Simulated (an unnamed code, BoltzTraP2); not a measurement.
**Rb3SeF (invented, antiperovskite type): band edges, effective masses and transport**

Wanted: the gap, valleys, effective masses and constant-relaxation-time transport of Rb3SeF (invented, antiperovskite type).

Program: the unnamed code. Level of theory: DFT PBEsol, scalar-relativistic, plane waves, PAW. Results are calculated unless marked as measured.

## (1) Set-up

The structure is cubic, space group Pm-3m (No. 221). The conventional cell has a = 7.000 Å, b = 7.000 Å, c = 7.000 Å, α = 90.00°, β = 90.00°, γ = 90.00°. Nearest to Se lie 6 Rb at 3.50 Å. Nearest to Rb lie 2 Se at 3.50 Å. Farther neighbours and most contacts between anions are not listed.

## (2) A first look on a coarse mesh

A cheap first run: it tells metal from semiconductor and sets the mesh and the occupations of what follows.

Input file input.yaml:

```yaml
crystal:
  lattice:
    - [7.0, 0.0, 0.0]
    - [0.0, 7.0, 0.0]
    - [0.0, 0.0, 7.0]
  atoms:
    - { symbol: F, position: [0.0, 0.0, 0.0] }
    - { symbol: Se, position: [0.5, 0.5, 0.5] }
    - { symbol: Rb, position: [0.5, 0.5, 0.0] }
    - { symbol: Rb, position: [0.5, 0.0, 0.5] }
    - { symbol: Rb, position: [0.0, 0.5, 0.5] }
kpoints:
  mp_grid: { grid: [4, 4, 4] }
hamiltonian:
  xc: pbesol
scf:
  occupations: { method: gaussian, width: 0.1 }
output:
  forces: true
  stress: true
  eigenvalues: true
```

Run with:

```bash
dft run input.yaml --threads 4 --pin off --max-ram 9216MiB --backend cpu --events-out ev --progress --plain --runs-dir out
```

Numbers of over 12 decimals in the logs are rounded to 6 here.

What it wrote:

```text
Engine: dft, aarch64-unknown-linux-gnu
Pseudopotentials: kind: paw
Pseudopotential: F, paw, valence charge 7, recommended cutoff 420 eV (normal), F.paw
Pseudopotential: Se, paw, valence charge 16, recommended cutoff 420 eV (normal), Se.paw
Pseudopotential: Rb, paw, valence charge 9, recommended cutoff 420 eV (normal), Rb.paw
Functional definition: PBEsol
  exchange = pbesol_x
  correlation = pbesol_c
Crystal: 5 atoms, lattice volume = 343.000 Å³
Basis set: ecut = 420 eV, 6667 PW (Γ), exchange–correlation on 96×96×96 points (8 copies of the dense FFT grid, shifted against one another)
Bands: 30, of which v1, the nominal top of the filled ones, is band 25 counted from 1 (24 counted from 0)
Symmetry: 48 space group operations
Space group: Pm-3m (ITA 221), of the structure as read, at distance tolerance 7.0e-5 Å
k-points: 10 of 64
Non-local potential: F, projectors of the file, l = 0: 2, l = 1: 2, l = 2: 1
Non-local potential: Se, projectors of the file, l = 0: 2, l = 1: 2, l = 2: 3, l = 3: 1
Non-local potential: Rb, projectors of the file, l = 0: 3, l = 1: 2, l = 2: 2
PAW form: soft (Blöchl's): semilocal exchange-correlation on the pseudo side does not see the compensation charge
PAW frozen core: F, regenerated for the run's functional, and the local potential with it (the file was generated under x = pbe(κ = 0.804, μ = 0.219515), c = pbe(β = 0.066725))
PAW frozen core: Se, regenerated for the run's functional, and the local potential with it (the file was generated under x = pbe(κ = 0.804, μ = 0.219515), c = pbe(β = 0.066725))
PAW frozen core: Rb, regenerated for the run's functional, and the local potential with it (the file was generated under x = pbe(κ = 0.804, μ = 0.219515), c = pbe(β = 0.066725))
PAW one-centre angular grid: F, 110 points (default); XC on 64 Gauss nodes
PAW one-centre angular grid: Se, 590 points (default); XC on 64 Gauss nodes
PAW one-centre angular grid: Rb, 110 points (default); XC on 64 Gauss nodes
Initial density: superposition of atomic densities (neutral atoms: chi_scale 0, normalization atom), corrected by the library's trained network
Initial wavefunctions: pseudopotential atomic-orbital guess
Functional: x = pbesol(κ = 0.804, μ = 0.123457), c = pbesol(β = 0.046)
SCF iter   1: F=—  HF=-15878.475603 eV  |F-HF|=—  |Δ(HF+E_count)|=         —  Δρ=4.52e-3  dr2=5.71e-2  ethr=1.77e-3  ⟨swp⟩=6.6  Hψ=1400  notcnv=0
preconditioner: auto → Resta (q_TF=auto, 1.979 Å⁻¹)  ε∞=2.1  [insulator: Δε(μ)=1.369 eV  Ē_g=10.713 eV  σ=0.100 eV  W_gap=1.00  n_scr=32 (ndim 8)  ℏωp=11.3 eV  f_vac=0.447  D(μ)=0.00/eV (n_scr^D=0)  ε∞_Penn≈2.1]
SCF iter   2: F=—  HF=-15878.473603 eV  |F-HF|=—  |Δ(HF+E_count)|=   2.00e-3  Δρ=3.68e-3  dr2=3.36e-2  ethr=1.14e-4  ⟨swp⟩=2.0  Hψ=579  notcnv=0  defer=2
SCF iter   3: F=—  HF=-15878.466757 eV  |F-HF|=—  |Δ(HF+E_count)|=   6.85e-3  Δρ=4.16e-4  dr2=6.38e-4  ethr=6.72e-5  ⟨swp⟩=2.0  Hψ=461  notcnv=0  defer=2
SCF iter   4: F=—  HF=-15878.468212 eV  |F-HF|=—  |Δ(HF+E_count)|=   1.45e-3  Δρ=1.27e-4  dr2=7.48e-5  ethr=1.28e-6  ⟨swp⟩=2.0  Hψ=573  notcnv=0  defer=2
SCF iter   5: F=—  HF=-15878.468620 eV  |F-HF|=—  |Δ(HF+E_count)|=   4.08e-4  Δρ=3.73e-5  dr2=8.85e-6  ethr=1.50e-7  ⟨swp⟩=2.0  Hψ=550  notcnv=0  defer=8
SCF iter   6: F=—  HF=-15878.468650 eV  |F-HF|=—  |Δ(HF+E_count)|=   2.96e-5  Δρ=2.50e-5  dr2=2.50e-6  ethr=1.77e-8  ⟨swp⟩=2.0  Hψ=541  notcnv=0  defer=8
SCF iter   7: F=—  HF=-15878.468660 eV  |F-HF|=—  |Δ(HF+E_count)|=   9.91e-6  Δρ=6.39e-6  dr2=1.72e-7  ethr=5.00e-9  ⟨swp⟩=2.0  Hψ=461  notcnv=0  defer=8
SCF iter   8: F=-15878.468660 eV  HF=-15878.468660 eV  |F-HF|=5.52e-8  |Δ(HF+E_count)|=   8.26e-7  Δρ=1.06e-6  dr2=6.94e-9  ethr=2.00e-10  ⟨swp⟩=11.1  Hψ=1387  notcnv=0
SCF 1 converged in 8 iterations: F = -15878.468660 eV  dr2 = 6.94e-9
  greatest PAW one-centre occupation: 1.000 electrons in one spin orbital (limit 2), on the Se atom at site 1 (counted from 0), in its partial waves of l = 2
SCF converged after 8 iterations
Free energy (F): -15878.468660 eV
Harris-Foulkes:  -15878.468660 eV  (|F-HF|=5.52e-8)
Internal energy: -15878.468660 eV  (E = F + TS)
E sigma→0 (E₀):  -15878.468660 eV
Fermi energy:    0.749358 eV
--- Per-component energies (eV) ---
  E_band       = -877.501283
  E_kinetic    = 897.863729
  E_local      = -6904.637917  (includes V_loc(G=0)·N_el)
  E_nonlocal   = 4.178933
  E_hartree    = 2846.353847
  E_xc         = -568.277924
  E_vxc        = -606.122337  (∫ρ·V_xc dr)
  E_paw        = -9768.470147  (= ΣΔE_a)
  E_vpaw       = 38.507110  (= ΣTr[D̂ρ^β])
  E_aug_tail   = 0.001418  (compensation charges beyond the density's cutoff)
  E_ewald      = -2386.902505
  E_core_change = 1.421905  (= ΣΔE_core)
  E_smearing   = -0.000000  (= −TS)
  E_closure    = 0.000000  (closes the sum)
  Σ components = -15878.468660   (vs F -15878.468660, Δ=0.00e0)
--- Forces (eV/Å), atoms counted from 1 ---
  atom   1  F     -0.00000000     0.00000000     0.00000000
  atom   2  Se     0.00000000     0.00000000    -0.00000000
  atom   3  Rb     0.00000000    -0.00000000     0.00000000
  atom   4  Rb     0.00000000    -0.00000000    -0.00000000
  atom   5  Rb     0.00000000     0.00000000     0.00000000
  max |Σ_I F_I| component: 5.13e-30 eV/Å
--- Stress (GPa, compression-positive) ---
       -1.468428       0.000000       0.000000
        0.000000      -1.468428       0.000000
        0.000000       0.000000      -1.468428
  P = ⅓ Tr σ = -1.4684 GPa (-14.684 kbar)
--- Band table (eV; the first three rows and the last of 10) ---
  k-point 0: bands = [... 21 lower, -0.1430, -0.0482, -0.0482, -0.0482, 1.5396, 3.6937, 3.6937, 4.2361, ... 1 higher]
  k-point 1: bands = [... 21 lower, -0.1383, -0.1200, -0.0730, -0.0730, 1.8593, 3.4589, 3.9552, 4.3037, ... 1 higher]
  k-point 2: bands = [... 21 lower, -0.1248, -0.1248, -0.1061, -0.1061, 2.3805, 2.8754, 4.3640, 4.3640, ... 1 higher]
  k-point 9: bands = [... 21 lower, -0.6545, -0.1179, -0.1179, -0.1179, 4.0308, 4.0476, 4.0476, 4.0476, ... 1 higher]
```

The job ended after 1.7 s (4 threads of Arm Neoverse V2, shared host; peak memory 0.62 GiB).

This step gave:

```
free energy                         : -15878.4687 eV
pressure                            : -1.468 GPa
energy per atom                     : -3175.6937 eV
volume per atom                     : 68.60 Å³
VBM k                               : 0, 0, 0
CBM k                               : 0, 0, 0
gap on the ground-state mesh        : 1.588 eV
direct gap on the ground-state mesh : 1.588 eV
```

The cell starts stretched (-1.5 GPa), and the mesh shows a gap of 1.59 eV.

## (3) Relaxation

Band edges move by tens of meV for each per cent of volume, so cell and ions are relaxed before anything is read from the bands.

input.yaml, the sections that differ from step 2:

```yaml
scf:
  occupations: { method: gaussian, width: 0.02 }
output:
  forces: true
  stress: true
  eigenvalues: true
  write_density: true
  write_potential: true
  elf: true
  volumetric_format: npy
relax:
  adjacent_minimum: "off"
  f_tol: 0.005
  max_steps: 80
  cell: { stress_tol: 0.05 }
# crystal, kpoints, hamiltonian: as in step 2
```

What it wrote:

```text
[...]
Crystal: 5 atoms, lattice volume = 343.000 Å³
Basis set: ecut = 420 eV, 6667 PW (Γ), exchange–correlation on 96×96×96 points (8 copies of the dense FFT grid, shifted against one another)
Bands: 30, of which v1, the nominal top of the filled ones, is band 25 counted from 1 (24 counted from 0)
Symmetry: 48 space group operations
[...]
k-points: 10 of 64
[...]
SCF iter   1: F=—  HF=-15878.475357 eV  |F-HF|=—  |Δ(HF+E_count)|=         —  Δρ=4.51e-3  dr2=5.69e-2  ethr=1.77e-3  ⟨swp⟩=7.7  Hψ=1478  notcnv=0
[...]
SCF iter   8: F=-15878.468660 eV  HF=-15878.468660 eV  |F-HF|=5.43e-8  |Δ(HF+E_count)|=   7.98e-7  Δρ=1.05e-6  dr2=6.73e-9  ethr=2.00e-10  ⟨swp⟩=15.5  Hψ=2356  notcnv=0
SCF 1 converged in 8 iterations: F = -15878.468660 eV  dr2 = 6.73e-9
[...]
relax step   1: F+E_penalty+E_count = -15878.46866045 eV  Δ(F+E_penalty+E_count) = +0.000e0 eV  max|allowed force component| = 1.913e-29 eV/Å  Δτ_max = 0.0000 Å  P = -1.468 GPa  Ω = 343.000 Å³  (8 SCF iters, dr2 threshold 1.00e-7 eV, accepted)
Crystal: 5 atoms, lattice volume = 322.978 Å³
Basis set: ecut = 420 eV, 6355 PW (Γ), exchange–correlation on 96×96×96 points (8 copies of the dense FFT grid, shifted against one another)
[...]
iter 1 solved again at ethr=3.79e-4 eV; its pass at ethr=3.10e-3 eV (dr2=1.90e-1 eV) is discarded
[...]
SCF iter   9: F=-15878.646168 eV  HF=-15878.646168 eV  |F-HF|=5.76e-9  |Δ(HF+E_count)|=   1.73e-7  Δρ=1.52e-6  dr2=7.80e-9  ethr=1.00e-9  ⟨swp⟩=15.0  Hψ=2321  notcnv=0
SCF 2 converged in 9 iterations: F = -15878.646168 eV  dr2 = 7.80e-9
relax step   2: F+E_penalty+E_count = -15878.64616816 eV  Δ(F+E_penalty+E_count) = -1.775e-1 eV  max|allowed force component| = 3.162e-30 eV/Å  Δτ_max = 0.0000 Å  P = -1.277 GPa  Ω = 322.978 Å³  energy of the carried Pulay correction = +5.249e-3 eV  (9 SCF iters, dr2 threshold 5.00e-7 eV, accepted)
Crystal: 5 atoms, lattice volume = 277.143 Å³
Basis set: ecut = 420 eV, 5449 PW (Γ), exchange–correlation on 96×96×96 points (8 copies of the dense FFT grid, shifted against one another)
SCF iter   1: F=—  HF=-15879.195171 eV  |F-HF|=—  |Δ(HF+E_count)|=         —  Δρ=2.12e-2  dr2=1.63e0  ethr=3.10e-3  ⟨swp⟩=7.9  Hψ=1337  notcnv=0
[...]
SCF iter   9: F=-15878.921641 eV  HF=-15878.921642 eV  |F-HF|=1.32e-7  |Δ(HF+E_count)|=   5.07e-8  Δρ=8.15e-6  dr2=3.23e-7  ethr=1.00e-9  ⟨swp⟩=14.4  Hψ=2436  notcnv=0
SCF 3 converged in 9 iterations: F = -15878.921641 eV  dr2 = 3.23e-7
relax step   3: F+E_penalty+E_count = -15878.92164146 eV  Δ(F+E_penalty+E_count) = -2.755e-1 eV  max|allowed force component| = 2.136e-30 eV/Å  Δτ_max = 0.0000 Å  P = -0.429 GPa  Ω = 277.143 Å³  energy of the carried Pulay correction = +1.855e-2 eV  (9 SCF iters, dr2 threshold 5.00e-7 eV, accepted)
[...]
relax step   4: F+E_penalty+E_count = -15878.94274291 eV  Δ(F+E_penalty+E_count) = -2.110e-2 eV  max|allowed force component| = 4.194e-30 eV/Å  Δτ_max = 0.0000 Å  P = +0.208 GPa  Ω = 258.603 Å³  energy of the carried Pulay correction = +2.450e-2 eV  (8 SCF iters, dr2 threshold 4.61e-7 eV, accepted)
[...]
relax step   5: F+E_penalty+E_count = -15878.94420658 eV  Δ(F+E_penalty+E_count) = -1.464e-3 eV  max|allowed force component| = 3.445e-30 eV/Å  Δτ_max = 0.0000 Å  P = -0.017 GPa  Ω = 264.381 Å³  energy of the carried Pulay correction = +2.261e-2 eV  (7 SCF iters, dr2 threshold 1.08e-7 eV, accepted)
[...]
relax step   6: F+E_penalty+E_count = -15878.93847599 eV  Δ(F+E_penalty+E_count) = +5.731e-3 eV  max|allowed force component| = 3.694e-30 eV/Å  Δτ_max = 0.0000 Å  P = -0.070 GPa  Ω = 264.381 Å³  stress off target by 6.98e-2 GPa  SCF on the basis re-selected at this cell (its energy is not comparable with the rows above)  (7 SCF iters)
[...]
relax step   7: F+E_penalty+E_count = -15878.93942035 eV  Δ(F+E_penalty+E_count) = -9.444e-4 eV  max|allowed force component| = 2.343e-29 eV/Å  Δτ_max = 0.0000 Å  P = -0.002 GPa  Ω = 262.660 Å³  energy of the carried Pulay correction = +5.540e-4 eV  (7 SCF iters, dr2 threshold 1.22e-8 eV, accepted)
[...]
SCF iter   5: F=-15878.938967 eV  HF=-15878.938967 eV  |F-HF|=2.82e-10  |Δ(HF+E_count)|=   1.04e-9  Δρ=9.09e-8  dr2=2.90e-11  ethr=1.00e-12  ⟨swp⟩=5.3  Hψ=1651  notcnv=0
SCF 8 converged in 5 iterations: F = -15878.938967 eV  dr2 = 2.90e-11
relax step   8: F+E_penalty+E_count = -15878.93896693 eV  Δ(F+E_penalty+E_count) = +4.534e-4 eV  max|allowed force component| = 2.491e-29 eV/Å  Δτ_max = 0.0000 Å  P = -0.006 GPa  Ω = 262.660 Å³  stress off target by 5.73e-3 GPa  SCF on the basis re-selected at this cell (its energy is not comparable with the rows above)  (5 SCF iters)
[...]
WARN: The input density's exchange-correlation potential varies sharply where the density is thin. Do not read a vacuum level from v_tot or v_xc, or from such a field of the output density. On a cell that repeats whose density bears no net charge and no dipole along the vacuum's axis use v_es (v_loc + v_h of the components); under efield.dipole_correction with no amplitude use v_es + v_field, which holds any external [...]
SCF converged after 5 iterations
Free energy (F): -15878.938967 eV
[...]
Internal energy: -15878.938967 eV  (E = F + TS)
E sigma→0 (E₀):  -15878.938967 eV
Fermi energy:    1.960203 eV
[...]
--- Stress (GPa, compression-positive) ---
       -0.005734      -0.000000      -0.000000
       -0.000000      -0.005734      -0.000000
       -0.000000      -0.000000      -0.005734
  P = ⅓ Tr σ = -0.0057 GPa (-0.057 kbar)
--- Band table (eV; the first three rows and the last of 10) ---
  k-point 0: bands = [... 21 lower, 0.5391, 1.1639, 1.1639, 1.1639, 2.7562, 5.0509, 5.0509, 5.3592, ... 1 higher]
  k-point 1: bands = [... 21 lower, 0.5392, 0.6846, 1.1189, 1.1189, 3.1524, 4.8809, 5.3715, 5.4491, ... 1 higher]
  k-point 2: bands = [... 21 lower, 0.5395, 0.5395, 1.0758, 1.0758, 3.8659, 4.1905, 5.5572, 5.7243, ... 1 higher]
  k-point 9: bands = [... 21 lower, 0.1508, 0.5255, 0.5255, 0.5255, 5.1713, 5.6701, 5.6701, 5.6701, ... 1 higher]
--- Relaxed structure (6 steps of the walk, 6 accepted, 2 SCFs on fresh bases) ---
  F+E_penalty+E_count = -15878.93896693 eV   max|allowed force component| = 2.491e-29 eV/Å   (the final SCF, on the basis selected at the relaxed cell)
  cell:  # Å, volume = 262.6603 Å³
    - [6.404199, 0, 0]
    - [0, 6.404199, 0]
    - [0, 0, 6.404199]
  atoms:
    - { symbol: F, position: [0, 0, 0] }
    - { symbol: Se, position: [0.500000, 0.500000, 0.500000] }
    - { symbol: Rb, position: [0.500000, 0.500000, 0] }
    - { symbol: Rb, position: [0.500000, 0, 0.500000] }
    - { symbol: Rb, position: [0, 0.500000, 0.500000] }
```

Elapsed: 14 s, on 4 threads; peak memory 0.67 GiB; 52 s of CPU time.

The steps of the relaxation:

```csv
step,energy less that of the first step (eV),largest force component (eV/Å),pressure (GPa),volume (Å³)
1,0.0000,0.0000,-1.47,343.00
2,-0.1775,0.0000,-1.28,322.98
3,-0.4530,0.0000,-0.43,277.14
4,-0.4741,0.0000,0.21,258.60
5,-0.4755,0.0000,-0.02,264.38
6*,-0.4698,0.0000,-0.07,264.38
7,-0.4708,0.0000,0.00,262.66
8*,-0.4703,0.0000,-0.01,262.66
```

Relaxation steps marked * repeat the geometry before them on a plane-wave basis chosen anew for their cell, so energy and pressure can jump there.

Forces are held to the 48 operations that the run works with; a distortion that breaks them can't arise in this run.

```csv
"conventional cell, symmetrised",before,after,change
a (Å),7.000,6.404,-8.5 %
b (Å),7.000,6.404,-8.5 %
c (Å),7.000,6.404,-8.5 %
volume (Å³/atom),68.60,52.53,-23.4 %
```

Final coordinates:

```xyz
5
Lattice="6.4042 0.0000 0.0000 0.0000 6.4042 0.0000 0.0000 0.0000 6.4042" Properties=species:S:1:pos:R:3 pbc="T T T"
F     0.0000    0.0000    0.0000
Se    3.2021    3.2021    3.2021
Rb    3.2021    3.2021    0.0000
Rb    3.2021    0.0000    3.2021
Rb    0.0000    3.2021    3.2021
```

This step gave:

| Quantity | Value |
| --- | --- |
| free energy | -15878.9390 eV |
| pressure | -0.005734 GPa |
| energy per atom | -3175.7878 eV |
| volume per atom | 52.53 Å³ |
| gap on the ground-state mesh | 1.592 eV |
| direct gap on the ground-state mesh | 1.592 eV |

Electrostatic potential energy in the ac plane at fractional y = 0.500, with atoms of Se and Rb within 0.2 Å of it. With pseudopotentials it is smooth inside the atoms' cores, unlike the true potential.

Values in eV, 10 rows by 16 columns, each cell a mean:
```
  4   4   4   3   2  -4 -27 -70 -78 -50 -11   0   3   4   4   4
  4   4   4   4   3   2  -1  -7  -9  -4   1   3   4   4   4   4
  1   2   3   4   5   5   4   4   3   4   5   5   4   3   2   1
-25 -12  -2   3   5   4  -2  -9 -10  -6   2   5   4   1  -6 -20
-92 -66 -13   1   4  -1 -14  -8  -6 -13  -9   3   3  -4 -36 -87
-79 -50 -10   1   4   1 -12 -12 -10 -14  -6   4   3  -3 -26 -71
-10  -5   0   3   5   5   2  -3  -4   0   4   5   4   2  -2  -8
  2   3   3   4   4   4   4   3   2   3   4   4   4   4   3   2
  4   4   4   4   3   0  -6 -19 -24 -12  -2   2   3   4   4   4
  4   4   4   3   1  -5 -38 -86 -90 -66 -15  -1   2   4   4   4
```
Columns run along a (6.4 Å; values clipped at the 3rd and 97th percentile), rows up along c (6.4 Å). Atoms in or near the plane, at fractional coordinates: Se at (0.50, 0.50), Rb at (0.50, 0.00), Rb at (0.00, 0.50).

ELF in the ac plane at fractional y = 0.500, with atoms of Se and Rb within 0.2 Å of it. It is the smooth field of the valence electrons, not physical close to the nuclei.

Values, 10 rows by 16 columns, each cell a mean:
```
0.00 0.00 0.00 0.03 0.27 0.69 0.85 0.69 0.59 0.81 0.81 0.49 0.11 0.01 0.00 0.00
0.01 0.01 0.00 0.01 0.04 0.18 0.40 0.54 0.57 0.48 0.28 0.09 0.02 0.01 0.00 0.01
0.39 0.25 0.06 0.04 0.17 0.31 0.34 0.35 0.35 0.34 0.33 0.26 0.08 0.03 0.15 0.34
0.84 0.80 0.48 0.10 0.32 0.71 0.78 0.78 0.77 0.78 0.77 0.55 0.13 0.23 0.70 0.84
0.34 0.77 0.77 0.21 0.33 0.75 0.76 0.46 0.33 0.64 0.79 0.59 0.14 0.52 0.85 0.54
0.56 0.82 0.73 0.18 0.33 0.75 0.78 0.59 0.50 0.71 0.79 0.58 0.14 0.46 0.85 0.69
0.79 0.68 0.32 0.07 0.30 0.65 0.73 0.75 0.75 0.74 0.71 0.51 0.12 0.14 0.54 0.76
0.20 0.11 0.02 0.03 0.10 0.15 0.18 0.21 0.22 0.20 0.17 0.13 0.06 0.02 0.06 0.16
0.00 0.00 0.00 0.01 0.08 0.33 0.61 0.74 0.76 0.69 0.48 0.18 0.03 0.00 0.00 0.00
0.00 0.00 0.00 0.04 0.35 0.76 0.85 0.53 0.36 0.75 0.84 0.57 0.14 0.01 0.00 0.00
```
Columns run along a (6.4 Å), rows up along c (6.4 Å). Atoms in or near the plane, at fractional coordinates: Se at (0.50, 0.50), Rb at (0.50, 0.00), Rb at (0.00, 0.50).

Valence density in the ac plane at fractional y = 0.500, with atoms of Se and Rb within 0.2 Å of it. It is the smooth field of the valence electrons, not physical close to the nuclei.

Values in e/Å³, 10 rows by 16 columns, each cell a mean:
```
 0  0  0  0  0  0  1  2  2  2  1  0  0  0  0  0
 0  0  0  0  0  0  0  0  1  0  0  0  0  0  0  0
 0  0  0  0  0  0  0  0  0  0  0  0  0  0  0  0
 1  1  0  0  0  0  0  1  1  1  0  0  0  0  0  1
 2  2  1  0  0  0  2 12 20  5  1  0  0  0  1  2
 2  2  1  0  0  0  1  7 11  3  1  0  0  0  1  2
 1  0  0  0  0  0  0  0  1  0  0  0  0  0  0  0
 0  0  0  0  0  0  0  0  0  0  0  0  0  0  0  0
 0  0  0  0  0  0  0  1  1  1  0  0  0  0  0  0
 0  0  0  0  0  0  1  2  2  2  1  0  0  0  0  0
```
Columns run along a (6.4 Å), rows up along c (6.4 Å). Atoms in or near the plane, at fractional coordinates: Se at (0.50, 0.50), Rb at (0.50, 0.00), Rb at (0.00, 0.50).

## (4) Relaxing the structure

This relaxation starts from the cell in which the run before ended, with a plane-wave basis chosen for that cell.

input.yaml: that of step 3 with these lines changed.

```diff
@@ -2,5 +2,5 @@
   lattice:
-    - [7.0, 0.0, 0.0]
-    - [0.0, 7.0, 0.0]
-    - [0.0, 0.0, 7.0]
+    - [6.4041986386, 0.0, 0.0]
+    - [0.0, 6.4041986386, 0.0]
+    - [0.0, 0.0, 6.4041986386]
   atoms:
```

What it wrote:

```text
[...]
Crystal: 5 atoms, lattice volume = 262.660 Å³
Basis set: ecut = 420 eV, 5137 PW (Γ), exchange–correlation on 90×90×90 points (8 copies of the dense FFT grid, shifted against one another)
Bands: 30, of which v1, the nominal top of the filled ones, is band 25 counted from 1 (24 counted from 0)
Symmetry: 48 space group operations
[...]
k-points: 10 of 64
[...]
--- Relaxed structure (1 steps of the walk, 1 accepted, 1 SCFs on fresh bases) ---
[...]
cell:  # Å, volume = 262.6603 Å³
    - [6.4041986386, 0.0, 0.0]
    - [0.0, 6.4041986386, 0.0]
    - [0.0, 0.0, 6.4041986386]
  atoms:
    - { symbol: F, position: [0.0, 0.0, 0.0] }
    - { symbol: Se, position: [0.5, 0.5, 0.5] }
    - { symbol: Rb, position: [0.5, 0.5, 0.0] }
    - { symbol: Rb, position: [0.5, 0.0, 0.5] }
    - { symbol: Rb, position: [0.0, 0.5, 0.5] }
[key lines of the parts left out:]
SCF converged after 6 iterations
Free energy (F): -15878.938967 eV
Fermi energy:    1.960209 eV
P = ⅓ Tr σ = -0.0057 GPa (-0.057 kbar)
```

Elapsed: 3.3 s, on 4 threads; peak memory 0.58 GiB; 12 s of CPU time.

Little changed from the start: no atom moved by 0.005 Å and no cell edge by 0.1 %.

This step gave:

* pressure: -0.005743 GPa

(Part 1 of 3 ends here.)

[Launcher and loader lines and one remark on files are left out of these logs.]

[Logs are printed without paths, hosts, clocks, repeated set-up lines and the standing remarks that a program may print on its own settings, such as how far it seeks lower states.]

[Hosts, paths, dates, database ids (printed as entryN), source tags and the programs' standing remarks are cut or masked in the printed files.]
